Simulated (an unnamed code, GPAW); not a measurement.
# 1T-TiSTe 3 layers, AA in an electric field

Wanted: the out-of-plane polarisability of 1T-TiSTe 3 layers, AA.

Program: GPAW 26.7.0 and the unnamed code. Level of theory: unnamed-code plane waves; layer without images along its normal, relaxation of atoms and in-plane cell, with D3(BJ) dispersion; PAW set soft_1, in the first sound run; inputs show where later runs differ. Results are calculated unless marked as measured.

## (1) The structure

The cell holds 9 atoms: 3 Te, 3 Ti and 3 S. Cell: a = 3.580 Å, b = 3.580 Å, c = 30.415 Å, α = 90.0°, β = 90.0°, γ = 120.0°. Regions: layer 1: 1T-TiSTe, 3 atoms (1 Te, 1 Ti and 1 S); layer 2: 1T-TiSTe, 3 atoms (1 Te, 1 Ti and 1 S); layer 3: 1T-TiSTe, 3 atoms (1 Te, 1 Ti and 1 S). Vacuum lies along c.

## (2) Relaxation

Forces are removed first; all later runs use this geometry.

File input.yaml:

```yaml
crystal:
  lattice:
    - [3.58, 0.0, 0.0]
    - [-1.79, 3.1003709455, 0.0]
    - [0.0, 0.0, 30.4152479852]
  atoms:
    - { symbol: Te, position: [0.6666666667, 0.3333333333, 0.2301477208] }
    - { symbol: Ti, position: [0.0, 0.0, 0.2941841009] }
    - { symbol: S, position: [0.3333333333, 0.6666666667, 0.341004924] }
    - { symbol: Te, position: [0.6666666667, 0.3333333333, 0.4445713984] }
    - { symbol: Ti, position: [0.0, 0.0, 0.5086077785] }
    - { symbol: S, position: [0.3333333333, 0.6666666667, 0.5554286016] }
    - { symbol: Te, position: [0.6666666667, 0.3333333333, 0.658995076] }
    - { symbol: Ti, position: [0.0, 0.0, 0.7230314561] }
    - { symbol: S, position: [0.3333333333, 0.6666666667, 0.7698522792] }
  periodic: [true, true, false]
kpoints:
  mp_grid: { grid: [9, 9, 1] }
hamiltonian:
  xc: pbe
  dispersion: d3bj
  pseudopotentials: { kind: paw, paw: { folder: soft_1 } }
scf:
  occupations: { method: fermi_dirac, width: 0.05 }
relax:
  f_tol: 0.01
  max_steps: 90
  cell: {}
```

Launch:

```sh
dft run input.yaml --threads 4 --pin off --max-ram 8192MiB --backend cpu --events-out ev --progress --plain --runs-dir out
```

Numbers of over 12 decimals in the logs are rounded to 6 here.

The program printed:

```text
Warning: crystal.periodic: the lattice vector that does not repeat stood 0.000° off the slab's normal, 30.415 Å along it as the deck builds it. The run solves the slab on a vector along the normal, 56.630 Å long, with every atom where it was (on the deck's vector they left 14.00 Å outside them, and the widest stretch free of ions among them is 3.15 Å). A fractional position that the run reports is one of the run's ce [...]
crystal.periodic: the lattice vector that does not repeat stood 0.000° off the slab's normal, 30.415 Å along it as the deck builds it. The run solves the slab on a vector along the normal, 56.630 Å long, with every atom where it was (on the deck's vector they left 14.00 Å outside them, and the widest stretch free of ions among them is 3.15 Å). A fractional position that the run reports is one of the run's cell, which [...]
Engine: dft, aarch64-unknown-linux-gnu
Pseudopotentials: kind: paw
Pseudopotential: Te, paw, valence charge 16, recommended cutoff 420 eV (normal), soft_1/Te.paw
Pseudopotential: Ti, paw, valence charge 12, recommended cutoff 420 eV (normal), soft_1/Ti.paw
Pseudopotential: S, paw, valence charge 6, recommended cutoff 420 eV (normal), soft_1/S.paw
Functional definition: PBE
  parameter kappa = 0.804
  parameter beta = 0.066725
  exchange = pbe_x(kappa = kappa, mu = beta*pi^2/3)
  correlation = pbe_c(beta = beta)
Crystal: 9 atoms, lattice volume = 628.560 Å³
Basis set: ecut = 420 eV, 12099 PW (Γ), exchange–correlation on 48×48×768 points (8 copies of the dense FFT grid, shifted against one another)
Bands: 62, of which v1, the nominal top of the filled ones, is band 51 counted from 1 (50 counted from 0)
Symmetry: 6 space group operations
Space group: P3m1 (ITA 156), of the structure as read, at distance tolerance 8.6e-5 Å
k-points: 12 of 81 (time reversal used)
Non-local potential: Te, projectors of the file, l = 0: 2, l = 1: 2, l = 2: 2, l = 3: 1
Non-local potential: Ti, projectors of the file, l = 0: 3, l = 1: 2, l = 2: 3, l = 3: 1
Non-local potential: S, projectors of the file, l = 0: 2, l = 1: 2, l = 2: 1
PAW form: soft (Blöchl's): semilocal exchange-correlation on the pseudo side does not see the compensation charge
PAW one-centre angular grid: Te, 590 points (default); XC on 64 Gauss nodes
PAW one-centre angular grid: Ti, 590 points (default); XC on 64 Gauss nodes
PAW one-centre angular grid: S, 110 points (default); XC on 64 Gauss nodes
Initial density: superposition of atomic densities (neutral atoms: chi_scale 0, normalization atom)
Initial wavefunctions: pseudopotential atomic-orbital guess
Functional: x = pbe(κ = 0.804, μ = 0.219515), c = pbe(β = 0.066725)
SCF iter   1: F=—  HF=-31159.211448 eV  |F-HF|=—  |Δ(HF+E_count)|=         —  Δρ=2.58e-2  dr2=1.00e1  ethr=3.10e-3  ⟨swp⟩=11.2  Hψ=4441  notcnv=0
preconditioner: auto → LDOS  [metal: Δε(μ)=0.062 eV  Ē_g=6.634 eV  σ=0.050 eV  W_gap=0.30  n_scr=36 (ndim 8)  ℏωp=10.3 eV  f_vac=0.642  D(μ)=3.46/eV (n_scr^D=16)  β→1.0]
SCF iter   2: F=—  HF=-31160.254189 eV  |F-HF|=—  |Δ(HF+E_count)|=    1.04e0  Δρ=2.42e-2  dr2=2.38e1  ethr=3.10e-3  ⟨swp⟩=5.6  Hψ=2267  notcnv=0  defer=15  recentre
SCF iter   3: F=—  HF=-31157.713987 eV  |F-HF|=—  |Δ(HF+E_count)|=    2.54e0  Δρ=7.37e-3  dr2=2.51e0  ethr=3.10e-3  ⟨swp⟩=5.9  Hψ=2520  notcnv=0
SCF iter   4: F=—  HF=-31157.549783 eV  |F-HF|=—  |Δ(HF+E_count)|=   1.64e-1  Δρ=3.81e-3  dr2=2.81e-1  ethr=2.46e-3  ⟨swp⟩=3.8  Hψ=1385  notcnv=0  defer=4
SCF iter   5: F=—  HF=-31157.522158 eV  |F-HF|=—  |Δ(HF+E_count)|=   2.76e-2  Δρ=6.65e-4  dr2=4.63e-3  ethr=2.75e-4  ⟨swp⟩=4.2  Hψ=1334  notcnv=0  defer=6
SCF iter   6: F=—  HF=-31157.523064 eV  |F-HF|=—  |Δ(HF+E_count)|=   9.06e-4  Δρ=2.34e-4  dr2=8.78e-4  ethr=4.54e-6  ⟨swp⟩=3.8  Hψ=1585  notcnv=0  defer=5
SCF iter   7: F=—  HF=-31157.523308 eV  |F-HF|=—  |Δ(HF+E_count)|=   2.43e-4  Δρ=6.53e-5  dr2=1.12e-4  ethr=8.60e-7  ⟨swp⟩=2.9  Hψ=1214  notcnv=0  defer=5
SCF iter   8: F=—  HF=-31157.523333 eV  |F-HF|=—  |Δ(HF+E_count)|=   2.49e-5  Δρ=2.62e-5  dr2=1.49e-5  ethr=1.10e-7  ⟨swp⟩=3.2  Hψ=1273  notcnv=0  defer=5
SCF iter   9: F=—  HF=-31157.523546 eV  |F-HF|=—  |Δ(HF+E_count)|=   2.13e-4  Δρ=8.78e-6  dr2=9.68e-7  ethr=1.47e-8  ⟨swp⟩=2.8  Hψ=1290  notcnv=0  defer=5
SCF iter  10: F=—  HF=-31157.523547 eV  |F-HF|=—  |Δ(HF+E_count)|=   1.45e-6  Δρ=2.63e-6  dr2=1.50e-7  ethr=9.49e-10  ⟨swp⟩=3.3  Hψ=1442  notcnv=0  defer=5
SCF iter  11: F=-31157.523547 eV  HF=-31157.523547 eV  |F-HF|=1.92e-8  |Δ(HF+E_count)|=   7.66e-8  Δρ=1.08e-6  dr2=1.82e-8  ethr=9.80e-11  ⟨swp⟩=6.7  Hψ=3043  notcnv=0
SCF 1 converged in 11 iterations: F = -31157.523547 eV  dr2 = 1.82e-8
  greatest PAW one-centre occupation: 0.999 electrons in one spin orbital (limit 2), on the Ti atom at site 7 (counted from 0), in its partial waves of l = 0
relax step   1: F+E_penalty+E_count = -31157.52354706 eV  Δ(F+E_penalty+E_count) = +0.000e0 eV  max|allowed force component| = 1.600e0 eV/Å  Δτ_max = 0.0000 Å  P = -11.685 N/m  Ω = 628.560 Å³  fix = [c, alpha, beta]  reactions: c +0.000 N/m  (11 SCF iters, dr2 threshold 1.00e-7 eV, accepted)
Crystal: 9 atoms, lattice volume = 612.632 Å³
Basis set: ecut = 420 eV, 11871 PW (Γ), exchange–correlation on 48×48×768 points (8 copies of the dense FFT grid, shifted against one another)
Initial density: handed on by an earlier stage of this run
Initial wavefunctions: those handed on with the density
iter 1 solved again at ethr=1.37e-3 eV; its pass at ethr=3.10e-3 eV (dr2=1.39e0 eV) is discarded
SCF iter   1: F=—  HF=-31158.165923 eV  |F-HF|=—  |Δ(HF+E_count)|=         —  Δρ=8.79e-3  dr2=1.39e0  ethr=1.37e-3  ⟨swp⟩=1.9  Hψ=5137  notcnv=0
preconditioner: auto → LDOS  [metal: Δε(μ)=0.079 eV  Ē_g=6.436 eV  σ=0.050 eV  W_gap=0.37  n_scr=36 (ndim 8)  ℏωp=10.4 eV  f_vac=0.652  D(μ)=3.61/eV (n_scr^D=18)  β→1.0]
SCF iter   2: F=—  HF=-31158.256348 eV  |F-HF|=—  |Δ(HF+E_count)|=   9.04e-2  Δρ=9.61e-3  dr2=2.33e0  ethr=1.36e-3  ⟨swp⟩=5.4  Hψ=1609  notcnv=0  defer=1
SCF iter   3: F=—  HF=-31158.013291 eV  |F-HF|=—  |Δ(HF+E_count)|=   2.43e-1  Δρ=1.67e-3  dr2=4.89e-2  ethr=1.36e-3  ⟨swp⟩=4.5  Hψ=1464  notcnv=0  defer=11
SCF iter   4: F=—  HF=-31158.004666 eV  |F-HF|=—  |Δ(HF+E_count)|=   8.63e-3  Δρ=6.23e-4  dr2=1.50e-2  ethr=4.80e-5  ⟨swp⟩=4.0  Hψ=1517  notcnv=0  defer=14
SCF iter   5: F=—  HF=-31158.003828 eV  |F-HF|=—  |Δ(HF+E_count)|=   8.38e-4  Δρ=2.26e-4  dr2=4.40e-4  ethr=1.47e-5  ⟨swp⟩=3.0  Hψ=1169  notcnv=0  defer=12
SCF iter   6: F=—  HF=-31158.004270 eV  |F-HF|=—  |Δ(HF+E_count)|=   4.43e-4  Δρ=8.17e-5  dr2=7.10e-5  ethr=4.31e-7  ⟨swp⟩=3.6  Hψ=1418  notcnv=0  defer=12
[...]
SCF iter   4: F=—  HF=-31158.116848 eV  |F-HF|=—  |Δ(HF+E_count)|=   6.87e-4  Δρ=3.46e-4  dr2=4.46e-3  ethr=1.38e-5  ⟨swp⟩=3.5  Hψ=1515  notcnv=0  defer=6
SCF iter   5: F=—  HF=-31158.116491 eV  |F-HF|=—  |Δ(HF+E_count)|=   3.57e-4  Δρ=1.31e-4  dr2=5.05e-4  ethr=4.38e-6  ⟨swp⟩=2.8  Hψ=942  notcnv=0  defer=6
SCF iter   6: F=—  HF=-31158.116689 eV  |F-HF|=—  |Δ(HF+E_count)|=   1.98e-4  Δρ=4.48e-5  dr2=4.30e-5  ethr=4.95e-7  ⟨swp⟩=2.6  Hψ=1301  notcnv=0  defer=6
SCF iter   7: F=—  HF=-31158.116693 eV  |F-HF|=—  |Δ(HF+E_count)|=   3.74e-6  Δρ=1.29e-5  dr2=2.63e-6  ethr=4.22e-8  ⟨swp⟩=3.0  Hψ=1275  notcnv=0  defer=6
SCF iter   8: F=—  HF=-31158.116694 eV  |F-HF|=—  |Δ(HF+E_count)|=   1.52e-6  Δρ=6.53e-6  dr2=1.48e-6  ethr=8.82e-10  ⟨swp⟩=7.4  Hψ=3286  notcnv=0
SCF iter   9: F=-31158.116694 eV  HF=-31158.116695 eV  |F-HF|=8.60e-8  |Δ(HF+E_count)|=   1.47e-7  Δρ=1.70e-6  dr2=1.54e-7  ethr=8.82e-10  ⟨swp⟩=5.1  Hψ=2489  notcnv=0
SCF 3 converged in 9 iterations: F = -31158.116694 eV  dr2 = 1.54e-7
relax step   3: F+E_penalty+E_count = -31158.11669446 eV  Δ(F+E_penalty+E_count) = -1.124e-1 eV  max|allowed force component| = 9.404e-2 eV/Å  Δτ_max = 0.1915 Å  P = +0.187 N/m  Ω = 604.302 Å³  energy of the carried Pulay correction = +1.304e-3 eV  fix = [c, alpha, beta]  reactions: c +0.000 N/m  (9 SCF iters, dr2 threshold 9.00e-7 eV, accepted)
[...]
relax step   4: F+E_penalty+E_count = -31158.14038692 eV  Δ(F+E_penalty+E_count) = -2.369e-2 eV  max|allowed force component| = 9.166e-2 eV/Å  Δτ_max = 0.1914 Å  P = +0.173 N/m  Ω = 605.937 Å³  energy of the carried Pulay correction = +1.214e-3 eV  fix = [c, alpha, beta]  reactions: c +0.000 N/m  (8 SCF iters, dr2 threshold 5.53e-7 eV, accepted)
[...]
relax step   5: F+E_penalty+E_count = -31158.14238472 eV  Δ(F+E_penalty+E_count) = -1.998e-3 eV  max|allowed force component| = 1.855e-2 eV/Å  Δτ_max = 0.0665 Å  P = +0.004 N/m  Ω = 608.637 Å³  energy of the carried Pulay correction = +1.067e-3 eV  fix = [c, alpha, beta]  reactions: c +0.000 N/m  (8 SCF iters, dr2 threshold 5.25e-7 eV, accepted)
[...]
relax step   6: F+E_penalty+E_count = -31158.14238568 eV  Δ(F+E_penalty+E_count) = -9.627e-7 eV  max|allowed force component| = 1.706e-2 eV/Å  Δτ_max = 0.0170 Å  P = +0.003 N/m  Ω = 608.858 Å³  energy of the carried Pulay correction = +1.055e-3 eV  fix = [c, alpha, beta]  reactions: c +0.000 N/m  (7 SCF iters, dr2 threshold 2.15e-8 eV, accepted)
[...]
relax step   7: F+E_penalty+E_count = -31158.14250973 eV  Δ(F+E_penalty+E_count) = -1.241e-4 eV  max|allowed force component| = 1.152e-3 eV/Å  Δτ_max = 0.0084 Å  P = -0.001 N/m  Ω = 608.832 Å³  energy of the carried Pulay correction = +1.056e-3 eV  fix = [c, alpha, beta]  reactions: c -0.000 N/m  (6 SCF iters, dr2 threshold 1.82e-8 eV, accepted)
Initial wavefunctions: pseudopotential atomic-orbital guess (no wavefunctions were taken with the density)
iter 1 solved again at ethr=1.67e-7 eV; its pass at ethr=3.10e-3 eV (dr2=1.70e-4 eV) is discarded
SCF iter   1: F=—  HF=-31158.141058 eV  |F-HF|=—  |Δ(HF+E_count)|=         —  Δρ=1.96e-5  dr2=4.83e-7  ethr=1.67e-7  ⟨swp⟩=7.1  Hψ=7880  notcnv=0
preconditioner: auto → LDOS  [metal: Δε(μ)=0.028 eV  Ē_g=6.603 eV  σ=0.050 eV  W_gap=0.14  n_scr=36 (ndim 8)  ℏωp=10.4 eV  f_vac=0.663  D(μ)=5.05/eV (n_scr^D=22)  β→1.0]
SCF iter   2: F=—  HF=-31158.141262 eV  |F-HF|=—  |Δ(HF+E_count)|=   2.04e-4  Δρ=1.02e-5  dr2=6.41e-7  ethr=4.73e-10  ⟨swp⟩=4.3  Hψ=2140  notcnv=0
SCF iter   3: F=—  HF=-31158.141262 eV  |F-HF|=—  |Δ(HF+E_count)|=   2.03e-7  Δρ=2.34e-6  dr2=8.07e-8  ethr=4.73e-10  ⟨swp⟩=2.7  Hψ=1488  notcnv=0
SCF iter   4: F=—  HF=-31158.141262 eV  |F-HF|=—  |Δ(HF+E_count)|=   4.26e-8  Δρ=1.24e-6  dr2=8.41e-8  ethr=7.91e-11  ⟨swp⟩=3.3  Hψ=1654  notcnv=0
SCF iter   5: F=—  HF=-31158.141262 eV  |F-HF|=—  |Δ(HF+E_count)|=   1.05e-8  Δρ=4.62e-7  dr2=5.60e-9  ethr=7.91e-11  ⟨swp⟩=2.6  Hψ=999  notcnv=0
SCF iter   6: F=—  HF=-31158.141262 eV  |F-HF|=—  |Δ(HF+E_count)|=   5.76e-9  Δρ=1.87e-7  dr2=1.30e-9  ethr=5.49e-12  ⟨swp⟩=3.3  Hψ=1545  notcnv=0
SCF iter   7: F=—  HF=-31158.141262 eV  |F-HF|=—  |Δ(HF+E_count)|=   3.25e-9  Δρ=4.85e-8  dr2=5.14e-11  ethr=1.28e-12  ⟨swp⟩=3.0  Hψ=1129  notcnv=0
SCF iter   8: F=-31158.141262 eV  HF=-31158.141262 eV  |F-HF|=6.98e-10  |Δ(HF+E_count)|=   1.17e-9  Δρ=1.23e-8  dr2=2.65e-12  ethr=1.00e-12  ⟨swp⟩=10.6  Hψ=4690  notcnv=0
SCF 8 converged in 8 iterations: F = -31158.141262 eV  dr2 = 2.65e-12
relax step   8: F+E_penalty+E_count = -31158.14126217 eV  Δ(F+E_penalty+E_count) = +1.248e-3 eV  max|allowed force component| = 1.130e-3 eV/Å  Δτ_max = 0.0000 Å  P = +0.010 N/m  Ω = 608.832 Å³  fix = [c, alpha, beta]  reactions: c +0.000 N/m  stress off target by 1.01e-2 N/m on what of the cell is left free  SCF on the basis re-selected at this cell (its energy is not comparable with the rows above)  (8 SCF iters)
basis re-selected at this cell: Δ(F+E_penalty+E_count) = +1.248e-3 eV, ΔP = +0.012 N/m vs the last step (what re-selecting the basis moved, of the pressure what is left beyond the Pulay correction that the steps carried, after the strain that the cell walked since its last selection, with what the two solves' SCF thresholds leave and, on support functions, any second-order correction that the steps lacked; it is no m [...]
SCF converged after 8 iterations
Free energy (F): -31158.141262 eV
Harris-Foulkes:  -31158.141262 eV  (|F-HF|=6.98e-10)
Internal energy: -31158.102774 eV  (E = F + TS)
E sigma→0 (E₀):  -31158.122018 eV
Entropy (-TS):   -0.038488 eV (-4.276 meV/atom)
Fermi energy:    -4.889913 eV
--- Per-component energies (eV) ---
  E_band       = -2805.869157
  E_kinetic    = 1677.223256
  E_local      = -726260.134940  (includes V_loc(G=0)·N_el)
  E_nonlocal   = 482.410335
  E_hartree    = 362011.977174
  E_xc         = -985.029951
  E_vxc        = -993.562241  (∫ρ·V_xc dr)
  E_paw        = -18964.604413  (= ΣΔE_a)
  E_vpaw       = -1735.759341  (= ΣTr[D̂ρ^β])
  E_aug_tail   = 0.000039  (compensation charges beyond the density's cutoff)
  E_ewald      = 350883.748675
  E_disp       = -3.692949  (pairwise vdW)
  E_smearing   = -0.038488  (= −TS)
  E_closure    = 0.000000  (closes the sum)
  Σ components = -31158.141262   (vs F -31158.141262, Δ=0.00e0)
--- Forces (eV/Å), atoms counted from 1 ---
  atom   1  Te     0.00000000     0.00000000     0.00099897
  atom   2  Ti    -0.00000000     0.00000000    -0.00017360
  atom   3  S     -0.00000000     0.00000000     0.00000984
  atom   4  Te    -0.00000000     0.00000000    -0.00097759
  atom   5  Ti    -0.00000000     0.00000000    -0.00070805
  atom   6  S      0.00000000     0.00000000    -0.00027295
  atom   7  Te    -0.00000000     0.00000000    -0.00024677
  atom   8  Ti     0.00000000     0.00000000     0.00113030
  atom   9  S      0.00000000     0.00000000     0.00023985
  max |Σ_I F_I| component: 5.09e-9 eV/Å
--- 2D stress c σ (N/m, compression-positive) ---
        0.010089      -0.000000       0.000000
        0.000000       0.010089      -0.000000
        0.000000      -0.000000       0.000000
  P = ½ c Tr σ = 0.0101 N/m
--- Relaxed structure (7 steps of the walk, 7 accepted, 1 SCFs on fresh bases) ---
  F+E_penalty+E_count = -31158.14126217 eV   max|allowed force component| = 1.130e-3 eV/Å   (the final SCF, on the basis selected at the relaxed cell)
  cell:  # Å, volume = 608.8317 Å³
    - [3.523369, 0.0, 0]
    - [-1.761684, 3.051327, 0]
    - [0, 0, 56.630496]
  atoms:
    - { symbol: Te, position: [0.666667, 0.333333, 0.132190] }
    - { symbol: Ti, position: [0, 0, 0.165784] }
    - { symbol: S, position: [0.333333, 0.666667, 0.188057] }
    - { symbol: Te, position: [0.666667, 0.333333, 0.240360] }
    - { symbol: Ti, position: [0, 0, 0.273808] }
    - { symbol: S, position: [0.333333, 0.666667, 0.296105] }
    - { symbol: Te, position: [0.666667, 0.333333, 0.348358] }
    - { symbol: Ti, position: [0, 0, 0.381986] }
    - { symbol: S, position: [0.333333, 0.666667, 0.404094] }
```

The job ended after 1.8 min (4 threads of Arm Neoverse V1, shared host; peak memory 1.3 GiB; 7 min of CPU time).

Relaxation path:

| step | energy less that of the first step (eV) | largest force component (eV/Å) | volume (Å³) |
| --- | --- | --- | --- |
| 1 | 0.0000 | 1.6003 | 628.56 |
| 2 | -0.4808 | 0.6922 | 612.63 |
| 3 | -0.5931 | 0.0940 | 604.30 |
| 4 | -0.6168 | 0.0917 | 605.94 |
| 5 | -0.6188 | 0.0186 | 608.64 |
| 6 | -0.6188 | 0.0171 | 608.86 |
| 7 | -0.6190 | 0.0012 | 608.83 |
| 8* | -0.6177 | 0.0011 | 608.83 |

Relaxation steps marked * repeat the geometry before them on a plane-wave basis chosen anew for their cell, so energy and pressure can jump there.

The run keeps the 6 symmetry operations that it works with, so distortions that break them were not tested.

| cell as run | before | after | change |
| --- | --- | --- | --- |
| a (Å) | 3.580 | 3.523 | -1.6 % |
| b (Å) | 3.580 | 3.523 | -1.6 % |

The atoms that moved most (Å, along periodic axes as changes of fractional coordinates times the final cell, across vacuum about the mean position):

| atom | dx | dy | dz | length |
| --- | --- | --- | --- | --- |
| S9 | 0.000 | 0.000 | -0.531 | 0.531 |
| Te1 | 0.000 | 0.000 | 0.486 | 0.486 |
| Ti2 | 0.000 | 0.000 | 0.441 | 0.441 |
| Ti8 | 0.000 | 0.000 | -0.359 | 0.359 |
| Te7 | 0.000 | 0.000 | -0.316 | 0.316 |
| S3 | 0.000 | 0.000 | 0.278 | 0.278 |
| S6 | 0.000 | 0.000 | -0.125 | 0.125 |
| Te4 | 0.000 | 0.000 | 0.090 | 0.090 |

Numbers from this step:

| Quantity | Value |
| --- | --- |
| free energy | -31158.1413 eV |
| smearing term TS | 0.03849 eV |
| symmetry operations | 6 |

The relaxation lowered the energy of the cell by 0.618 eV.

(Part 1 of 3 ends here.)

[Logs are printed without paths, hosts, clocks, repeated set-up lines and the standing remarks that a program may print on its own settings, such as how far it seeks lower states.]

[Hosts, paths, dates, database ids (printed as entryN), source tags and the programs' standing remarks are cut or masked in the printed files.]
